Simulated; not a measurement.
# 5-layer F-CC-F chair (AA) in a perpendicular field

Wanted: the out-of-plane response of the 5-layer F-CC-F chair (AA). A positive field points along +c.

Program: an electronic-structure code. Level of theory: plane-wave DFT, PBE-D3(BJ), built-in PAW. Results are calculated unless marked as measured.

Most raw output is cut from this account.

## 1. Starting point

The cell holds 20 atoms: 10 F and 10 C. Cell: a = 2.508 Å, b = 2.508 Å, c = 84.233 Å, α = 90.0°, β = 90.0°, γ = 120.0°. Regions: layer 1: F-CC-F chair, 4 atoms (2 F and 2 C); layer 2: F-CC-F chair, 4 atoms (2 F and 2 C); layer 3: F-CC-F chair, 4 atoms (2 F and 2 C); layer 4: F-CC-F chair, 4 atoms (2 F and 2 C); layer 5: F-CC-F chair, 4 atoms (2 F and 2 C). Vacuum lies along c.

## 2. Relaxing the slab

The starting cell is a guess, so the in-plane lattice and the atoms are relaxed first, with the slab cut off from its images along the normal.

input.yaml reads:

```yaml
crystal:
  lattice:
    - [2.508, 0.0, 0.0]
    - [-1.254, 2.1719917127, 0.0]
    - [0.0, 0.0, 84.2333333313]
  atoms:
    - { symbol: F, position: [0.6666666667, 0.3333333333, 0.3419074001] }
    - { symbol: C, position: [0.6666666667, 0.3333333333, 0.3576968738] }
    - { symbol: C, position: [0.3333333333, 0.6666666667, 0.3637119114] }
    - { symbol: F, position: [0.3333333333, 0.6666666667, 0.379501385] }
    - { symbol: F, position: [0.6666666667, 0.3333333333, 0.4115552038] }
    - { symbol: C, position: [0.6666666667, 0.3333333333, 0.4273446775] }
    - { symbol: C, position: [0.3333333333, 0.6666666667, 0.4333597151] }
    - { symbol: F, position: [0.3333333333, 0.6666666667, 0.4491491887] }
    - { symbol: F, position: [0.6666666667, 0.3333333333, 0.4812030075] }
    - { symbol: C, position: [0.6666666667, 0.3333333333, 0.4969924812] }
    - { symbol: C, position: [0.3333333333, 0.6666666667, 0.5030075188] }
    - { symbol: F, position: [0.3333333333, 0.6666666667, 0.5187969925] }
    - { symbol: F, position: [0.6666666667, 0.3333333333, 0.5508508113] }
    - { symbol: C, position: [0.6666666667, 0.3333333333, 0.5666402849] }
    - { symbol: C, position: [0.3333333333, 0.6666666667, 0.5726553225] }
    - { symbol: F, position: [0.3333333333, 0.6666666667, 0.5884447962] }
    - { symbol: F, position: [0.6666666667, 0.3333333333, 0.620498615] }
    - { symbol: C, position: [0.6666666667, 0.3333333333, 0.6362880886] }
    - { symbol: C, position: [0.3333333333, 0.6666666667, 0.6423031262] }
    - { symbol: F, position: [0.3333333333, 0.6666666667, 0.6580925999] }
  periodic: [true, true, false]
kpoints:
  mp_grid: { grid: [18, 18, 1] }
hamiltonian:
  xc: pbe
  dispersion: d3bj
scf:
  occupations: { method: fermi_dirac, width: 0.05 }
  convergence: { dr2_threshold: 1.0e-09 }
relax:
  f_tol: 0.004
  max_steps: 90
  cell: {}
output:
  write_potential: true
  write_density: true
  volumetric_format: npy
```

Started as:

```console
$ dft run input.yaml --threads 4 --pin off --max-ram 8192MiB --backend cpu --events-out ev --progress --plain --runs-dir out
```

Elapsed: 7.6 min, on 4 threads of Arm Neoverse V1, shared host; peak memory 1.8 GiB; 30 min of CPU time.

Step by step:

```csv
step,energy less that of the first step (eV),largest force component (eV/Å),volume (Å³)
1,0.0000,1.7544,458.85
2,-0.7276,0.8409,480.47
3,-0.8288,0.1706,487.46
4,-0.8278,0.0207,489.39
5,-0.8295,0.0108,488.92
6,-0.8305,0.0047,488.64
7,-0.8308,0.0086,488.57
8,-0.8307,0.0091,488.66
9,-0.8305,0.0047,488.74
10,-0.8304,0.0014,488.76
11*,-0.9618,0.0074,488.76
12,-0.9593,0.0040,491.76
13,-0.9583,0.0022,492.12
14*,-0.9680,0.0027,492.12
15,-0.9677,0.0001,492.21
16*,-0.9680,0.0001,492.21
```

Relaxation steps marked * repeat the geometry before them on a plane-wave basis chosen anew for their cell, so energy and pressure can jump there.

Forces are held to the 12 operations that the run works with; a distortion that breaks them can't arise in this run.

```
cell as run  before  after  change
      a (Å)   2.508  2.598  +3.6 %
      b (Å)   2.508  2.598  +3.6 %
```

The atoms that moved most (Å, along periodic axes as changes of fractional coordinates times the final cell, across vacuum about the mean position):

```csv
atom,dx,dy,dz,length
F1,0.000,0.000,-0.163,0.163
F20,0.000,0.000,0.163,0.163
C3,0.000,0.000,-0.136,0.136
C18,0.000,0.000,0.136,0.136
C2,0.000,0.000,-0.121,0.121
C19,0.000,0.000,0.121,0.121
F16,0.000,0.000,0.096,0.096
F5,0.000,0.000,-0.096,0.096
```

Final coordinates:

```cif
data_structure
_symmetry_space_group_name_H-M 'P 1'
_symmetry_Int_Tables_number 1
_cell_length_a 2.5976
_cell_length_b 2.5976
_cell_length_c 84.2333
_cell_angle_alpha 90.000
_cell_angle_beta 90.000
_cell_angle_gamma 120.000
_cell_volume 492.21
loop_
_atom_site_label
_atom_site_type_symbol
_atom_site_fract_x
_atom_site_fract_y
_atom_site_fract_z
_atom_site_occupancy
F1 F 0.66667 0.33333 0.33998 1
C2 C 0.66667 0.33333 0.35626 1
C3 C 0.33333 0.66667 0.36210 1
F4 F 0.33333 0.66667 0.37838 1
F5 F 0.66667 0.33333 0.41041 1
C6 C 0.66667 0.33333 0.42669 1
C7 C 0.33333 0.66667 0.43253 1
F8 F 0.33333 0.66667 0.44881 1
F9 F 0.66667 0.33333 0.48080 1
C10 C 0.66667 0.33333 0.49708 1
C11 C 0.33333 0.66667 0.50292 1
F12 F 0.33333 0.66667 0.51920 1
F13 F 0.66667 0.33333 0.55119 1
C14 C 0.66667 0.33333 0.56747 1
C15 C 0.33333 0.66667 0.57331 1
F16 F 0.33333 0.66667 0.58959 1
F17 F 0.66667 0.33333 0.62162 1
C18 C 0.66667 0.33333 0.63790 1
C19 C 0.33333 0.66667 0.64374 1
F20 F 0.33333 0.66667 0.66002 1
```

Numbers from this step:

| Property | Result |
| --- | --- |
| gap on the k-mesh | 3.008 eV |

The lattice constant a goes from 2.508 to 2.598 Å.

## 3. Single point, field 0, start network

A sawtooth potential applies the field, turning back in the middle of the vacuum. With the dipole correction the typed value is the field outside the slab. The induced dipole is small, so the SCF threshold is tight.

The cell differs from the one that the last finished run ended in (c 84.233 → 44.959 Å).

input.yaml reads:

```yaml
crystal:
  lattice:
    - [2.5975699159, 0.0, 0.0]
    - [-1.2987849579, 2.2495615352, 0.0]
    - [0.0, 0.0, 44.958828626]
  atoms:
    - { symbol: F, position: [0.6666666667, 0.3333333333, 0.2001831515] }
    - { symbol: C, position: [0.6666666667, 0.3333333333, 0.2306875122] }
    - { symbol: C, position: [0.3333333333, 0.6666666667, 0.2416344986] }
    - { symbol: F, position: [0.3333333333, 0.6666666667, 0.2721318267] }
    - { symbol: F, position: [0.6666666667, 0.3333333333, 0.3321560995] }
    - { symbol: C, position: [0.6666666667, 0.3333333333, 0.3626529187] }
    - { symbol: C, position: [0.3333333333, 0.6666666667, 0.3735974248] }
    - { symbol: F, position: [0.3333333333, 0.6666666667, 0.4040940883] }
    - { symbol: F, position: [0.6666666667, 0.3333333333, 0.4640311128] }
    - { symbol: C, position: [0.6666666667, 0.3333333333, 0.4945277681] }
    - { symbol: C, position: [0.3333333333, 0.6666666667, 0.5054722319] }
    - { symbol: F, position: [0.3333333333, 0.6666666667, 0.5359688872] }
    - { symbol: F, position: [0.6666666667, 0.3333333333, 0.5959059117] }
    - { symbol: C, position: [0.6666666667, 0.3333333333, 0.6264025752] }
    - { symbol: C, position: [0.3333333333, 0.6666666667, 0.6373470813] }
    - { symbol: F, position: [0.3333333333, 0.6666666667, 0.6678439005] }
    - { symbol: F, position: [0.6666666667, 0.3333333333, 0.7278681733] }
    - { symbol: C, position: [0.6666666667, 0.3333333333, 0.7583655014] }
    - { symbol: C, position: [0.3333333333, 0.6666666667, 0.7693124878] }
    - { symbol: F, position: [0.3333333333, 0.6666666667, 0.7998168485] }
kpoints:
  mp_grid: { grid: [24, 24, 1] }
  band_path:
    path: [[0, 0, 0], [0.5, 0, 0], [0.33333333, 0.33333333, 0], [0, 0, 0]]
    npoints: 16
hamiltonian:
  xc: pbe
  dispersion: d3bj
scf:
  occupations: { method: fermi_dirac, width: 0.02585 }
  convergence: { dr2_threshold: 1.0e-10 }
efield:
  axis: 3
  dipole_correction: true
  ramp_position: 0.97
  ramp_width: 0.06
  amplitude: 0
output:
  dos: { projected: true, e_range: [-6, 5] }
  write_potential: true
  write_density: true
  volumetric_format: npy
  elf: true
```

It took 76 s on 4 threads; peak memory 1.5 GiB; 5 min of CPU time.

This step gave:

| Quantity | Value |
| --- | --- |
| dipole along the normal | 4.90e-7 e·Å |
| gap along the path | 3.008 eV |
| smallest direct gap along the path | 3.008 eV |
| ionisation energy, upper face | 7.692 eV |
| electron affinity, upper face | 4.683 eV |
| gap, the smaller of path and mesh | 3.008 eV |

Running mean over a fixed 2.7 Å (it still follows the layers) of the planar mean; the ramp of the sawtooth is left out. The electron's electrostatic potential energy less the Fermi level by z:

z (Å), electron's electrostatic potential energy less the Fermi level (eV) and a bar from the least value:
```
        4        6.2 ##############################
        5        6.2 ##############################
        6        6.2 ##############################
        7        6.0 ##############################
        8        2.6 ########################
        9       -2.4 ##############
       10      -10.3 
       11      -10.3 
       12       -4.7 ##########
       13        1.5 ######################
       14        1.8 ######################
       15       -3.1 #############
       16      -10.4 
       17      -10.4 
       18       -4.1 ###########
       19        1.7 ######################
       20        1.7 ######################
       21       -3.8 ############
       22      -10.4 
       23      -10.4 
       24       -3.4 #############
       25        1.8 ######################
       26        1.6 ######################
       27       -4.5 ###########
       28      -10.3 
       29      -10.3 
       30       -2.7 ##############
       31        1.9 ######################
       32        1.4 #####################
       33       -5.2 #########
       34      -10.3 
       35      -10.2 
       36       -2.1 ###############
       37        2.8 ########################
       38        6.0 ##############################
       39        6.2 ##############################
       40        6.2 ##############################
       41        6.2 ##############################
```

The density of states has structure finer than the step of the table below, so its rows give means over 0.25 eV, whole bins alone (the curve runs from -6 to 3.46 eV). Peaks (eV: height): -5.480: 34.5, -5.120: 29.8, -2.990: 11.1.

Density of states against energy, zero at the Fermi level of the run, which the smearing sets inside the gap; means over each step:

```
energy (eV)  density of states (states/eV a cell)
      -5.75                                  5.97
      -5.50                                  23.0
      -5.25                                  18.2
      -5.00                                  20.5
      -4.75                                  13.4
      -4.50                                  4.49
      -4.25                                  4.74
      -4.00                                  4.76
      -3.75                                  4.97
      -3.50                                  5.39
      -3.25                                  6.26
      -3.00                                  8.60
      -2.75                                  5.63
      -2.50                                  4.06
      -2.25                                  3.20
      -2.00                                  2.60
      -1.75                                  2.19
      -1.50                                 0.494
      -1.25                                     0
      -1.00                                     0
      -0.75                                     0
      -0.50                                     0
      -0.25                                     0
       0.00                                     0
       0.25                                     0
       0.50                                     0
       0.75                                     0
       1.00                                     0
       1.25                                     0
       1.50                                0.0786
       1.75                                 0.374
       2.00                                 0.706
       2.25                                 0.905
       2.50                                  1.09
       2.75                                  1.32
       3.00                                  1.61
       3.25                                  2.01
```

Projected DOS per atom over height of the atomic layer and energy from the Fermi level. Layers: F C C F F C C F F C C F F C C F F C C F from below.

Ten even steps from '_' (0.00 states/eV) to '@' (1.94 states/eV), each cell a mean:
```
________________________________________
________________________________________
________________________________________
________________________________________
________________________________________
________________________________________
________________________________________
________________________________________
________________________________________
________________________________________
________________________________________
________________________________________
________________________________________
..____....____....____....____....____..
::....::::....::::....::::....::::....::
::....::::....::::....::::....::::....::
..____....____....____....____....____..
..____....____....____....____....____..
::____::::____::::____::::____::::____::
%%____%%%%____%%%%____%%%%____%%%%____%%
@@____@@@@____@@@@____@@@@____@@@@____@@
--____----____----____----____----____--
```
Columns: height of the atomic layer (Å) from 9 to 36.0 (not evenly spaced); rows upwards: energy from the Fermi level (eV) from -5.96 to 3.4.

Electronic bands along the path, in eV, zero at the Fermi level of the run, which the smearing sets inside the gap:

```
  point  band 52  band 53  band 54  band 55  band 56  band 57  band 58  band 59
      Γ    -1.54    -1.54    -1.54    -1.54     1.47     1.56     1.70     1.84
halfway    -2.45    -2.44    -2.43    -2.43     3.18     3.23     3.30     3.38
      M    -2.98    -2.97    -2.96    -2.95     3.89     3.90     3.92     3.93
halfway    -3.75    -3.73    -3.72    -3.70     5.82     5.83     5.85     5.87
      K    -4.58    -4.54    -4.51    -4.48     7.36     7.36     7.39     7.39
halfway    -3.08    -3.06    -3.05    -3.04     4.00     4.06     4.14     4.23
      Γ    -1.54    -1.54    -1.54    -1.54     1.47     1.56     1.70     1.84
```

Electrostatic potential energy in the ca plane at fractional y = 0.333, with atoms of F and C within 0.2 Å of it. With pseudopotentials it is smooth inside the atoms' cores, unlike the true potential.

Values in eV, 5 rows by 16 columns, each cell a mean:
```
  8   8   8   8   8   8   6 -21 -21 -11   5   8   5 -21 -22  -9
  8   8   8   8   8   8   2 -42 -39 -23   5   8   0 -43 -39 -19
  8   8   8   8   8   8   6 -18 -19 -11   5   8   5 -19 -20  -9
  8   8   8   8   8   8   8   5   0  -5   1   7   8   5  -1  -5
  8   8   8   8   8   8   8   6   0  -5   2   7   8   5  -1  -4
```
Columns run along c (16.0 Å, from fractional 0.04 to 0.39 of the cell; values clipped at the 3rd and 97th percentile), rows up along a (2.6 Å). Atoms in or near the plane, at fractional coordinates: F at (0.20, 0.67), C at (0.23, 0.67), F at (0.33, 0.67), C at (0.36, 0.67).

Valence density in the ca plane at fractional y = 0.333, with atoms of F and C within 0.2 Å of it. It is the smooth field of the valence electrons, not physical close to the nuclei.

Values in units of 1e0 e/Å³, 5 rows by 16 columns, each cell a mean:
```
0.0 0.0 0.0 0.0 0.0 0.0 0.2 3.0 1.1 0.8 0.1 0.1 0.3 3.0 1.1 0.7
0.0 0.0 0.0 0.0 0.0 0.0 0.4 7.9 1.8 0.9 0.1 0.0 0.6 7.9 1.7 0.8
0.0 0.0 0.0 0.0 0.0 0.0 0.2 2.7 1.0 0.8 0.2 0.1 0.3 2.7 1.1 0.7
0.0 0.0 0.0 0.0 0.0 0.0 0.0 0.2 0.4 0.6 0.6 0.2 0.0 0.2 0.4 0.6
0.0 0.0 0.0 0.0 0.0 0.0 0.0 0.2 0.4 0.6 0.5 0.2 0.0 0.2 0.4 0.6
```
Columns run along c (16.0 Å, from fractional 0.04 to 0.39 of the cell), rows up along a (2.6 Å). Atoms in or near the plane, at fractional coordinates: F at (0.20, 0.67), C at (0.23, 0.67), F at (0.33, 0.67), C at (0.36, 0.67).

ELF in the ca plane at fractional y = 0.333, with atoms of F and C within 0.2 Å of it. It is the smooth field of the valence electrons, not physical close to the nuclei.

Ten even steps from '0' (0.00) to '9' (0.83), each cell a mean:
```
00000000000000000269984599611321004899548972
00000000000000000379887446510000005998863662
00000000000000000379669314410000006976861352
00000000000000000279987568510110005998755772
00000000000000000158973599612442003798448972
00000000000000000012321378525874000232126862
00000000000000000000000267526985100000015763
00000000000000000024531488524774001354127972
```
Columns run along c (16.0 Å, from fractional 0.04 to 0.39 of the cell), rows up along a (2.6 Å). Atoms in or near the plane, at fractional coordinates: F at (0.20, 0.67), C at (0.23, 0.67), F at (0.33, 0.67), C at (0.36, 0.67).

The gap is 3.01 eV, with the valence edge 7.69 eV and the conduction edge 4.68 eV under the upper vacuum level.

## 4. Single point, field 0.1 V/Å

input.yaml: that of step 3 with these lines changed.

```diff
@@ -40,7 +40,6 @@
   dipole_correction: true
-  ramp_position: 0.97
-  ramp_width: 0.06
-  amplitude: 0
+  ramp_position: 0.9615
+  ramp_width: 0.077
+  amplitude: 0.1
 output:
-  dos: { projected: true, e_range: [-6, 5] }
   write_potential: true
@@ -48,2 +47 @@
   volumetric_format: npy
-  elf: true
```

Run time: 80 s. Hardware: 4 threads; peak memory 1.5 GiB; 5.3 min of CPU time.

The dipole is 0.0556 e·Å, and the gap 2.168 eV.

## 5. Atoms held, field -0.1 V/Å

input.yaml: that of step 4 with these lines changed.

```diff
@@ -42,3 +42,3 @@
   ramp_width: 0.077
-  amplitude: 0.1
+  amplitude: -0.1
 output:
```

The job ended after 79 s (4 threads; peak memory 1.5 GiB).

The dipole is -0.0556 e·Å, and the gap 2.168 eV.

(Continued in part 2 of 2.)

[Logs are printed without paths, hosts, clocks, repeated set-up lines and the standing remarks that a program may print on its own settings, such as how far it seeks lower states.]

[Hosts, paths, dates, database ids (printed as entryN), source tags and the programs' standing remarks are cut or masked in the printed files.]

[Maps of the electrostatic potential energy from the program leave out the sawtooth potential of an applied field or a dipole correction, so their vacuum need not be flat; planar profiles and work functions include it.]
